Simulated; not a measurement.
Two G0W0 runs on BP (honeycomb multilayer).

The cell holds 4 atoms: 2 B and 2 P. Its edges and angles: a = 3.203 Å, b = 3.203 Å, c = 31.000 Å, α = 90.0°, β = 90.0°, γ = 120.0°. Regions: layer 1 (BP-hc), 2 atoms (1 B and 1 P); layer 2 (BP-hc), 2 atoms (1 B and 1 P). Vacuum lies along c.

```xyz
4
Lattice="3.2028 0.0000 0.0000 -1.6014 2.7737 0.0000 0.0000 0.0000 31.0000" Properties=species:S:1:pos:R:3
B     0.0000    1.8491   13.5528
P     1.6014    0.9246   13.5535
B     1.6014    0.9246   17.4472
P     0.0000    1.8491   17.4465
```

The structure was relaxed with PBE-D3(BJ). The runs that relaxed it are not among those shown.

The first (start PBE, 6×6×1 mesh, 327 empty bands, screening to 65 eV, PAW set soft_1 files; 8 threads of Arm Neoverse V1, shared host) gave, on its mesh: starting gap 1.14 eV, G0W0 gap 1.69 eV, mean of 1 + 4πα/V (set by the cell height) 3.66, 25 s.

The second gave: starting gap 1.14 eV, G0W0 gap 1.69 eV, mean of 1 + 4πα/V (set by the cell height) 3.67, 7 s.

**Question.** What was changed in the input? Choose among start, files, mesh, bands and cutoff, frequency model or another key.

Changed: empty bands from 327 to 135 and screening cutoff (eV) from 65.0 to 36. The starting gap stayed, which rules out the functional and points to the GW step. Other changes could give like numbers; this is the one that was made.

Limits: not at the basis limit; coarse mesh for a sheet.

[Paths, hosts, dates, memory and timing lines, banners, echoed tables and standing remarks are left out of the program output.]

[Logs are printed without paths, hosts, clocks, repeated set-up lines and the standing remarks that a program may print on its own settings, such as how far it seeks lower states.]

[Runs of the session that timed out or met a known fault of the program may be left out.]

[Cells called generated may have been cut or substituted from an entry of the Crystallography Open Database or the Materials Project.]

[Hosts, paths, dates, database ids (printed as entryN), source tags and the programs' standing remarks are cut or masked in the printed files.]
